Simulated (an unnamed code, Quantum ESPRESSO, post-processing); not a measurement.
# From contact to tunnelling: vacuum gaps between two V(110) faces, part 2 of 2

How fast does transmission decay with width? The series: vacuum gaps between two V(110) faces.

Quantum ESPRESSO 7.5; plane-wave DFT, PBE, GBRV ultrasoft pseudopotentials; cross-check by the unnamed code with PAW datasets.

So far. Step 9 (Transmission with pwcond.x, 6 Å): T goes from 0.223 to 0.107, a factor of 2.1. Step 10 (Cross-check with the unnamed code, 6 Å): the unnamed code finds T = 0.0909 against pwcond's 0.107.

## (11) Self-consistent run, 7 Å

Level of this step: plane-wave DFT, PBE, GBRV ultrasoft pseudopotentials (Quantum ESPRESSO 7.5).

The input, j3.scf.in:

```
&control
  prefix = 'j3.scf'
  outdir = './out'
  pseudo_dir = './pseudo'
  calculation = 'scf'
  tprnfor = .true.
/
&system
  ibrav = 0
  nat = 16
  ntyp = 1
  ecutwfc = 40
  ecutrho = 200
  occupations = 'smearing'
  smearing = 'mv'
  degauss = 0.01
/
&electrons
  conv_thr = 1e-07
  mixing_beta = 0.25
  electron_maxstep = 120
  mixing_mode = 'local-TF'
/
ATOMIC_SPECIES
  V   50.9415  v_pbe_v1.4.uspp.F.UPF
CELL_PARAMETERS angstrom
  2.99000000000000 0.00000000000000 0.00000000000000
  1.49500000000000 2.11424927574778 0.00000000000000
  0.00000000000000 0.00000000000000 38.71373913621666
ATOMIC_POSITIONS crystal
  V   0.000000000000 0.000000000000 0.000000000000
  V   0.500000000000 0.000000000000 0.054612375940
  V   0.000000000000 0.000000000000 0.109224751880
  V   0.500000000000 0.000000000000 0.163837127820
  V   0.000000000000 0.000000000000 0.218449503760
  V   0.500000000000 0.000000000000 0.273061879700
  V   0.000000000000 0.000000000000 0.327674255640
  V   0.500000000000 0.000000000000 0.382286631580
  V   0.000000000000 0.000000000000 0.563100992480
  V   0.500000000000 0.000000000000 0.617713368420
  V   0.000000000000 0.000000000000 0.672325744360
  V   0.500000000000 0.000000000000 0.726938120300
  V   0.000000000000 0.000000000000 0.781550496240
  V   0.500000000000 0.000000000000 0.836162872180
  V   0.000000000000 0.000000000000 0.890775248120
  V   0.500000000000 0.000000000000 0.945387624060
K_POINTS automatic
  10 11 1 0 0 0
```

Run with:

```
$ OMP_NUM_THREADS=1 mpirun -n 4 pw.x -nk 4 -in j3.scf.in > j3.scf.out
```

Numbers from this step:

```
free energy  : -31579.4584 eV
Fermi energy : 14.13 eV
```

## (12) Transmission with pwcond.x, 7 Å

The input, j3.cond.in:

```
&inputcond
  outdir = './out'
  prefixt = 'j3.scf'
  tran_file = 'j3.cond.dat'
  bdl = 1.4142135619
  bds = 12.9477388428
  ikind = 1
  ewind = 4.0
  epsproj = 1e-05
  nz1 = 7
  energy0 = 0.4
  denergy = -0.4
/
21
  0.00000000 0.00000000 0.01562500
  0.00000000 0.12500000 0.03125000
  0.00000000 0.25000000 0.03125000
  0.00000000 0.37500000 0.03125000
  0.00000000 0.50000000 0.01562500
  0.12500000 0.00000000 0.06250000
  0.12500000 0.25000000 0.06250000
  0.12500000 0.37500000 0.06250000
  0.12500000 0.50000000 0.06250000
  0.25000000 0.00000000 0.06250000
  0.25000000 0.12500000 0.03125000
  0.25000000 0.37500000 0.06250000
  0.25000000 0.50000000 0.06250000
  0.25000000 0.62500000 0.03125000
  0.37500000 0.00000000 0.06250000
  0.37500000 0.12500000 0.06250000
  0.37500000 0.50000000 0.06250000
  0.37500000 0.62500000 0.06250000
  0.50000000 0.00000000 0.03125000
  0.50000000 0.12500000 0.06250000
  0.50000000 0.25000000 0.03125000
3
```

Run with:

```
$ OMP_NUM_THREADS=1 mpirun -n 4 pwcond.x -in j3.cond.in > j3.cond.out
```

This step gave:

* lead channels at the Fermi level, one spin: 1.703
* transmission at the Fermi level, one spin: 0.04609
* conductance: 0.04609 G₀

Per spin; mean over the k mesh across the current. Transmission, zone mean against energy, zero at the Fermi level:

```
energy (eV)  transmission, zone mean
     -0.400                   0.0243
      0.000                   0.0461
      0.400                  0.00665
```

The run is unpolarised; a magnetic state was not tried, may lie lower and would change T.

T goes from 0.107 to 0.0461, a factor of 2.3.

## (13) Cross-check with the unnamed code, 7 Å

Level of this step: plane-wave DFT, PBE, unnamed-code PAW (unnamed code).

The input, input.yaml:

```yaml
crystal:
  lattice:
    - [2.99, 0.0, 0.0]
    - [1.495, 2.1142492757, 0.0]
    - [0.0, 0.0, 38.7137391362]
  atoms:
    - { symbol: V, position: [0.0, 0.0, 0.0] }
    - { symbol: V, position: [0.5, 0.0, 0.0546123759] }
    - { symbol: V, position: [0.0, 0.0, 0.1092247519] }
    - { symbol: V, position: [0.5, 0.0, 0.1638371278] }
    - { symbol: V, position: [0.0, 0.0, 0.2184495038] }
    - { symbol: V, position: [0.5, 0.0, 0.2730618797] }
    - { symbol: V, position: [0.0, 0.0, 0.3276742556] }
    - { symbol: V, position: [0.5, 0.0, 0.3822866316] }
    - { symbol: V, position: [0.0, 0.0, 0.5631009925] }
    - { symbol: V, position: [0.5, 0.0, 0.6177133684] }
    - { symbol: V, position: [0.0, 0.0, 0.6723257444] }
    - { symbol: V, position: [0.5, 0.0, 0.7269381203] }
    - { symbol: V, position: [0.0, 0.0, 0.7815504962] }
    - { symbol: V, position: [0.5, 0.0, 0.8361628722] }
    - { symbol: V, position: [0.0, 0.0, 0.8907752481] }
    - { symbol: V, position: [0.5, 0.0, 0.9453876241] }
kpoints:
  mp_grid: { grid: [10, 11, 1] }
hamiltonian:
  xc: pbe
scf:
  occupations: { method: fermi_dirac, width: 0.1 }
  convergence: { dr2_threshold: 1.0e-08 }
output:
  transmission: { leads: [[0, 2]], e_range: [-0.4, 0.4], de: 0.4, kmesh: [8, 8] }
  write_potential: true
  write_density: true
  volumetric_format: npy
  elf: true
```

Run with:

```
$ dft run input.yaml --threads 4 --pin off --max-ram 8192MiB --backend cpu --events-out ev --progress --plain --runs-dir out
```

It took 59 s on 4 threads; peak memory 1.7 GiB.

This step gave:

```
free energy                                : -46597.0606 eV
energy at zero smearing                    : -46596.6000 eV
smearing term TS                           : 0.9211 eV
Fermi energy                               : 14.10 eV
transmission at the Fermi level, one spin  : 0.04136
lead channels at the Fermi level, one spin : 1.828
```

Per spin; mean over the k mesh across the current. Transmission, zone mean against energy, zero at the Fermi level:

```
energy (eV)  transmission, zone mean
     -0.400                  0.00596
      0.000                   0.0414
      0.400                  0.00623
```

The unnamed code finds T = 0.0414 against pwcond's 0.0461.

## (14) The series side by side

All levels:

```
level  T by pwcond  T by unnamed  lead channels
  4 Å       0.3721       0.3581          1.703
  5 Å       0.2227       0.2224          1.703
  6 Å       0.1066      0.09087          1.703
  7 Å      0.04609      0.04136          1.703
```

## (15) A check by hand

For the narrowest barrier, the Landauer sum over the mesh, Σ w T = 0.0625 × 0.99 + 0.0625 × 0.88 + 0.0625 × 0.769 + … = 0.3721.

G = 0.372 × 77.48 µS = 28.8 µS a cell. Times the area of 6.322 Å², the resistance-area product is A/G = 2.19 fΩ m², the leads' contact resistance included.

κ = ln(T₁/T₂)/(2Δd) = ln(0.1066/0.04609)/(2 × 1 Å) = 0.42 1/Å.

## (16) What came out

```
conductance a cell at 4 Å                 : 0.372 G₀
conductance a cell at 5 Å                 : 0.223 G₀
conductance a cell at 6 Å                 : 0.107 G₀
conductance a cell at 7 Å                 : 0.0461 G₀
fall of ln T per Å over the last interval : 0.84
```

What this shows: The conductance goes from 0.372 G₀ at 4 Å to 0.0461 G₀ at 7 Å (PBE, GBRV ultrasoft). Interval by interval ln T falls by 0.51, 0.74 and 0.84 per Å. Even at the widest gap some points across still pass up to 0.98, so the fall of the mean gives no barrier height. The unnamed code follows the series within a factor of 1.17. Points with over 2.5 times the mean carry up to 94 % of T, so the means lean on few points, and the mesh was not tested. The geometries are as built, not relaxed, and the leads are short. Semilocal functionals lack the image potential in a vacuum gap. The runs have no spin polarisation, although V can carry a moment.

[Logs are printed without paths, hosts, clocks, repeated set-up lines and the standing remarks that a program may print on its own settings, such as how far it seeks lower states.]

[Hosts, paths, dates, database ids (printed as entryN), source tags and the programs' standing remarks are cut or masked in the printed files.]

[Maps of the electrostatic potential energy from the unnamed code leave out the sawtooth potential of an applied field or a dipole correction, so their vacuum need not be flat; planar profiles and work functions include it.]
